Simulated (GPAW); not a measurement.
# VI3 monolayer: simulated STM images

Aim: Tersoff-Hamann images of VI3 monolayer at several biases.

Calculated with GPAW 26.7.0; GPAW, PAW setups; layer in a repeated cell with vacuum, relaxation of atoms and in-plane cell, in the first sound run; inputs show where later runs differ.

## Step 1: Set-up

The cell holds 8 atoms: 6 I and 2 V. Its edges and angles: a = 7.232 Å, b = 7.232 Å, c = 19.298 Å, α = 90.0°, β = 90.0°, γ = 120.0°. Vacuum lies along c.

## Step 2: Relaxing the atoms

Forces are removed first; all later runs use this geometry.

File run.py:

```python
import json
import numpy as np
from ase import Atoms
from ase.filters import FrechetCellFilter
from ase.optimize import BFGS
from gpaw import GPAW, PW

slab = Atoms(
    ['I', 'I', 'I', 'V', 'V', 'I', 'I', 'I'],
    positions=[
        [4.62864, 0.00000, 8.00000],
        [-2.31432, 4.00852, 8.00000],
        [1.30181, 2.25479, 8.00000],
        [-0.00000, 4.17554, 9.64895],
        [3.61613, 2.08777, 9.64895],
        [2.60361, 0.00000, 11.29791],
        [-1.30181, 2.25479, 11.29791],
        [2.31432, 4.00852, 11.29791]],
    cell=[[7.23225, 0.0, 0.0], [-3.61612, 6.26331, 0.0], [0.0, 0.0, 19.2979]],
    pbc=[True, True, True],
    magmoms=[0.0, 0.0, 0.0, 1.0, 1.0, 0.0, 0.0, 0.0])

slab.calc = GPAW(mode=PW(600), xc='PBE', kpts={'size': (6, 6, 1), 'gamma': True},
                 occupations={'name': 'fermi-dirac', 'width': 0.05}, nbands='160%',
                 convergence={'density': 1e-05}, maxiter=200,
                 symmetry={'tolerance': 1e-3}, txt='slab.txt')
result = {}
# The in-plane cell is free; stress needs a cell that repeats along all three vectors
path = []
opt = BFGS(FrechetCellFilter(slab, mask=[1, 1, 0, 0, 0, 1]), maxstep=0.2)
opt.attach(lambda: path.append((slab.get_potential_energy(), slab.positions.tolist(), slab.get_forces().tolist())))
result['relaxed'] = bool(opt.run(fmax=0.02, steps=45))
result['path'] = path
result['cell'] = slab.cell.tolist()
print('in-plane lattice', slab.cell.cellpar().round(4)[[0, 1, 5]])
energy = slab.get_potential_energy()
fermi = slab.calc.get_fermi_level()
v = slab.calc.get_electrostatic_potential().mean((0, 1)) - fermi
n = slab.calc.get_pseudo_density().mean((0, 1))
L = slab.cell[2, 2]
z = np.arange(len(v)) * L / len(v)
low, high = slab.positions[:, 2].min(), slab.positions[:, 2].max()
below, above = np.interp([low - 5.8, high + 5.8], z, v)
slopes = [np.interp(x, z, np.gradient(v, z)) for x in (low - 5.8, high + 5.8)]
eps = np.array([[slab.calc.get_eigenvalues(k, s) for k in range(len(slab.calc.get_ibz_k_points()))]
                for s in range(slab.calc.get_number_of_spins())]) - fermi
top, bottom = eps[eps < 0].max(), eps[eps > 0].min()
dipole = slab.get_dipole_moment()[2]
print(f'energy {energy:.4f} eV, Fermi level {fermi:.4f} eV, dipole {dipole:.5f} e A')
print(f'potential 5.8 A off the faces, from the Fermi level: lower {below:.4f} eV, upper {above:.4f} eV')
print(f'slope of the potential there: lower {slopes[0]:.5f}, upper {slopes[1]:.5f} eV/A')
print(f'nearest levels on the mesh: {top:.4f} and {bottom:.4f} eV')
print('magnetic moment', round(slab.get_magnetic_moment(), 3))
result.update(energy=energy, fermi=fermi, dipole=dipole, below=below, above=above, slopes=slopes, edges=[top, bottom],
              z=z.tolist(), v=v.tolist(), n=n.tolist(), positions=slab.positions.tolist(),
              forces=slab.get_forces(apply_constraint=False).tolist(), moments=slab.get_magnetic_moments().tolist())
json.dump(result, open('result.json', 'w'))
```

Command:

```sh
OMP_NUM_THREADS=1 OPENBLAS_NUM_THREADS=1 python run.py
```

What it wrote:

```text
Step          Energy          fmax
BFGS:    0      -29.829652        0.573423
BFGS:    1      -29.864814        0.526423
BFGS:    2      -30.032693        0.134471
BFGS:    3      -30.038110        0.053418
BFGS:    4      -30.038468        0.051494
BFGS:    5      -30.039612        0.055031
BFGS:    6      -30.041099        0.052412
BFGS:    7      -30.042520        0.032013
BFGS:    8      -30.043000        0.019688
in-plane lattice [  7.1343   7.1343 120.    ]
energy -30.0111 eV, Fermi level -2.3471 eV, dipole 0.00082 e A
potential 5.8 A off the faces, from the Fermi level: lower 5.3226 eV, upper 5.3223 eV
slope of the potential there: lower 0.00002, upper 0.00011 eV/A
nearest levels on the mesh: -0.0323 and 0.0267 eV
magnetic moment 4.0
```

The job ended after 1.7 h (1 thread of Arm Neoverse V1, shared host; peak memory 1.6 GiB).

Numbers from this step:

* dipole along the normal: 8.17e-4 e·Å
* levels nearest the Fermi level on the mesh: -0.03233, 0.02667 eV from the Fermi level
* site moments: -0.05857, -0.05857, -0.05857, 1.938, 1.938, -0.05857, -0.05857, -0.05857 μB
* sum of the site moments: 3.524 μB

Electrostatic potential energy of an electron (without an applied field's), less the Fermi level, planar mean against z:

z (Å), electrostatic potential energy of an electron (without an applied field's), less the Fermi level, planar mean (eV) and a bar from the least value:
```
        0        5.3 ##############################
        1        5.3 ##############################
        2        5.3 ##############################
        3        5.3 ##############################
        4        5.3 ##############################
        5        5.3 ##############################
        6        5.2 ##############################
        7        3.0 ##########################
        8      -14.2 
        9       -1.2 ####################
       10       -2.0 ###################
       11      -11.8 ####
       12       -0.1 ######################
       13        5.0 ##############################
       14        5.3 ##############################
       15        5.3 ##############################
       16        5.3 ##############################
       17        5.3 ##############################
       18        5.3 ##############################
       19        5.3 ##############################
```

The pseudo valence density, planar mean oscillates, so the rows of the table below give means over windows of 1.03 Å about each position, cut where the curve ends. Its maxima inside the range that stand out by 2 % of the span (Å: e/Å³): 7.6: 0.261, 8.6: 0.296, 9.6: 0.720, 10.7: 0.296, 11.7: 0.261. Its minima: 8.1: 0.132, 9.0: 0.249, 10.3: 0.249, 11.2: 0.132.

The pseudo valence density, planar mean by z; means over each step:

```csv
z (Å),"pseudo valence density, planar mean (e/Å³)"
3.60,7.7e-6
4.63,1.6e-4
5.66,0.00329
6.69,0.0619
7.72,0.198
8.75,0.275
9.78,0.502
10.81,0.234
11.84,0.191
12.87,0.0303
13.90,0.00149
14.93,7.2e-5
```

Site moment by atom:

```csv
atom,site moment (μB)
I1,-0.06
I2,-0.06
I3,-0.06
V4,1.94
V5,1.94
I6,-0.06
I7,-0.06
I8,-0.06
```

The relaxation lowered the energy of the cell by 0.225 eV (energies extrapolated to zero smearing; the optimiser's log prints free energies). The largest force left on a free atom is 0.0086 eV/Å.

## Step 3: Plane waves, PBE

With the geometry fixed, the planar mean of the potential gives the vacuum level on each side.

This step: GPAW, PAW setups; slab in vacuum (GPAW 26.7.0).

The cell differs from the one that the last finished run ended in (c 19.298 → 19.184 Å).

File run.py:

```python
import json
import numpy as np
from ase import Atoms
from ase.dft.stm import STM
from gpaw import GPAW, PW

slab = Atoms(
    ['I', 'I', 'I', 'V', 'V', 'I', 'I', 'I'],
    positions=[
        [4.49674, 0.00000, 8.00000],
        [-2.24837, 3.89429, 8.00000],
        [1.31880, 2.28421, 8.00000],
        [0.00000, 4.11901, 9.59201],
        [3.56717, 2.05950, 9.59201],
        [2.63759, 0.00000, 11.18403],
        [-1.31880, 2.28421, 11.18403],
        [2.24837, 3.89429, 11.18403]],
    cell=[[7.13433, 0.0, 0.0], [-3.56716, 6.17851, 0.0], [0.0, 0.0, 19.184]],
    pbc=[True, True, False],
    magmoms=[0.0, 0.0, 0.0, 1.0, 1.0, 0.0, 0.0, 0.0])

slab.calc = GPAW(mode=PW(400), xc='PBE', kpts={'size': (6, 6, 1), 'gamma': True},
                 occupations={'name': 'fermi-dirac', 'width': 0.05}, nbands='160%',
                 convergence={'density': 1e-05}, maxiter=200,
                 poissonsolver={'dipolelayer': 'xy'},
                 symmetry={'tolerance': 1e-3}, txt='slab.txt')
result = {}
energy = slab.get_potential_energy()
fermi = slab.calc.get_fermi_level()
v = slab.calc.get_electrostatic_potential().mean((0, 1)) - fermi
n = slab.calc.get_pseudo_density().mean((0, 1))
L = slab.cell[2, 2]
z = np.arange(len(v)) * L / len(v)
low, high = slab.positions[:, 2].min(), slab.positions[:, 2].max()
below, above = np.interp([low - 5.8, high + 5.8], z, v)
slopes = [np.interp(x, z, np.gradient(v, z)) for x in (low - 5.8, high + 5.8)]
eps = np.array([[slab.calc.get_eigenvalues(k, s) for k in range(len(slab.calc.get_ibz_k_points()))]
                for s in range(slab.calc.get_number_of_spins())]) - fermi
top, bottom = eps[eps < 0].max(), eps[eps > 0].min()
dipole = slab.get_dipole_moment()[2]
print(f'energy {energy:.4f} eV, Fermi level {fermi:.4f} eV, dipole {dipole:.5f} e A')
print(f'potential 5.8 A off the faces, from the Fermi level: lower {below:.4f} eV, upper {above:.4f} eV')
print(f'slope of the potential there: lower {slopes[0]:.5f}, upper {slopes[1]:.5f} eV/A')
print(f'nearest levels on the mesh: {top:.4f} and {bottom:.4f} eV')
print('magnetic moment', round(slab.get_magnetic_moment(), 3))
result.update(energy=energy, fermi=fermi, dipole=dipole, below=below, above=above, slopes=slopes, edges=[top, bottom],
              z=z.tolist(), v=v.tolist(), n=n.tolist(), positions=slab.positions.tolist(),
              forces=slab.get_forces(apply_constraint=False).tolist(), moments=slab.get_magnetic_moments().tolist())

# Images need the states of the whole zone, up to time reversal
slab.calc = slab.calc.fixed_density(symmetry={'point_group': False}, txt='states.txt', nbands='220%',
                                    convergence={'bands': 'CBM+0.8'})
stm = STM(slab)
result['stm'] = []
for bias in [-0.5, 0.5]:
    height = high + 3.0
    current = stm.get_averaged_current(bias, height)
    x, y, h = stm.scan(bias, current)
    i, f = divmod(height / L * stm.ldos.shape[2], 1)
    I = abs((1 - f) * stm.ldos[:, :, int(i)] + f * stm.ldos[:, :, int(i) + 1])
    print(f'bias {bias} V: mean current at 3.0 A {current:.4e}, corrugation {np.ptp(h):.4f} A')
    result['stm'].append(dict(bias=bias, current=current, h=(h - high).tolist(), I=I.tolist()))
json.dump(result, open('result.json', 'w'))
```

What it wrote:

```text
energy -29.9691 eV, Fermi level -2.3279 eV, dipole 0.00149 e A
potential 5.8 A off the faces, from the Fermi level: lower 5.3229 eV, upper 5.3189 eV
slope of the potential there: lower -0.00004, upper 0.00004 eV/A
nearest levels on the mesh: -0.0319 and 0.0265 eV
magnetic moment 4.0
bias -0.5 V: mean current at 3.0 A 3.1100e-05, corrugation 1.7205 A
bias 0.5 V: mean current at 3.0 A 1.4480e-05, corrugation 0.7452 A
```

Run time: 30 min. Hardware: 1 thread; peak memory 1.6 GiB.

Numbers from this step:

```yaml
dipole_along_the_normal: 0.001494 e·Å
levels_nearest_the_fermi_level_on_the_mesh: -0.03194, 0.02648 eV from the Fermi level
upper_work_function: 5.319 eV
lower_work_function: 5.323 eV
site_moments: -0.05856, -0.05856, -0.05856, 1.936, 1.936, -0.05856, -0.05856, -0.05856 μB
corrugation_minus_0p5: 1.721 Å
corrugation_0p5: 0.7452 Å
sum_of_the_site_moments: 3.520 μB
```

Table of electrostatic potential energy of an electron (without an applied field's), less the Fermi level, planar mean by z:

z (Å), electrostatic potential energy of an electron (without an applied field's), less the Fermi level, planar mean (eV) and a bar from the least value:
```
        0        5.3 ##############################
        1        5.3 ##############################
        2        5.3 ##############################
        3        5.3 ##############################
        4        5.3 ##############################
        5        5.3 ##############################
        6        5.2 ##############################
        7        2.5 ##########################
        8      -14.4 
        9       -1.2 ####################
       10       -1.7 ###################
       11      -12.8 ##
       12        0.6 #######################
       13        5.1 ##############################
       14        5.3 ##############################
       15        5.3 ##############################
       16        5.3 ##############################
       17        5.3 ##############################
       18        5.3 ##############################
       19        5.3 ##############################
```

The pseudo valence density, planar mean by z:

```csv
z (Å),"pseudo valence density, planar mean (e/Å³)"
0.00,0
0.64,0
1.28,0
1.92,0
2.56,0
3.20,1.8e-6
3.84,1.2e-5
4.48,7.9e-5
5.33,9.7e-4
5.97,0.00644
6.61,0.0421
7.25,0.202
7.89,0.145
8.53,0.297
9.17,0.339
9.81,0.572
10.44,0.270
11.08,0.148
11.72,0.258
12.36,0.0756
13.00,0.0121
13.64,0.00182
14.49,1.5e-4
15.13,2.3e-5
15.77,3.7e-6
16.41,0
17.05,0
17.69,0
18.33,0
18.97,0
```

Tip height over the top atom over a1 and a2. Sample bias -0.5 V, constant current at the mean current 3.0 Å over the top atom.

Ten even steps from '_' (1.59 Å) to '@' (3.28 Å), each cell a mean:
```
__..::--==++**##%%%%@@@@@@@@@@@@@@@@@@@@%%%%####**++++====--::::..____
..::--==++**####%%%%@@@@@@@@@@@@@@@@@@%%%%####****++++++====----::....
::----==++**####%%%%@@@@@@@@@@@@@@%%%%%%######********++++++====--::::
--====++****##%%%%%%%%@@@@@@%%%%%%%%%%%%##############****++++====----
====++****######%%%%%%%%%%%%%%%%%%%%%%%%%%%%%%%%%%%%######****++======
++******######%%%%%%%%%%%%%%%%%%%%%%%%%%%%%%%%%%%%%%%%%%####****++++++
**########%%%%%%%%%%########%%%%%%%%@@@@@@@@@@@@@@%%%%%%####**********
##%%%%%%%%%%%%%%%%%%######%%%%%%%%@@@@@@@@@@@@@@@@@@%%%%%%############
%%%%%%@@@@@@%%%%%%%%%%##%%%%%%@@@@@@@@@@@@@@@@@@@@@@%%%%%%########%%%%
@@@@@@@@@@@@@@%%%%%%%%%%%%%%%%@@@@@@@@@@@@@@@@@@@@@@%%%%####%%%%%%%%@@
@@@@@@@@@@@@@@%%%%%%%%%%%%%%@@@@@@@@@@@@@@@@@@@@%%%%%%%%%%%%%%%%@@@@@@
@@@@@@@@@@@@%%%%%%%%%%%%%%%%%%@@@@@@@@@@@@@@@@%%%%%%%%%%%%%%%%@@@@@@@@
@@@@@@@@@@@@%%%%########%%%%%%%%@@@@@@@@@@%%%%%%%%%%%%%%%%%%@@@@@@@@@@
@@@@@@@@%%%%%%############%%%%%%%%%%%%%%%%%%%%######%%%%%%@@@@@@@@@@@@
@@@@%%%%%%####********########%%%%%%%%%%%%##########%%%%%%@@@@@@@@@@@@
%%%%%%####****++++++******########%%%%%%%%%%######%%%%%%%%%%@@@@@@@@%%
######**++++======++++****######%%%%%%%%%%%%%%%%%%%%%%%%%%%%%%%%%%%%%%
**++++====----====++****####%%%%%%%%%%%%%%%%%%%%%%%%################**
====----::----==++++**####%%%%@@@@@@@@@@@@%%%%%%%%########********++++
--::::..::----==++**##%%%%@@@@@@@@@@@@@@@@@@%%%%####******++++++====--
..____..::--==++**##%%%%@@@@@@@@@@@@@@@@@@%%%%%%##****++++====----::..
____..::--==++**##%%%%@@@@@@@@@@@@@@@@@@@@%%%%####**++====----::....__
```
Columns: a1 from 0 to 0.971; rows upwards: a2 from 0 to 0.971.

[end of part 1 of 2]

[Logs are printed without paths, hosts, clocks, repeated set-up lines and the standing remarks that a program may print on its own settings, such as how far it seeks lower states.]

[Hosts, paths, dates, database ids (printed as entryN), source tags and the programs' standing remarks are cut or masked in the printed files.]
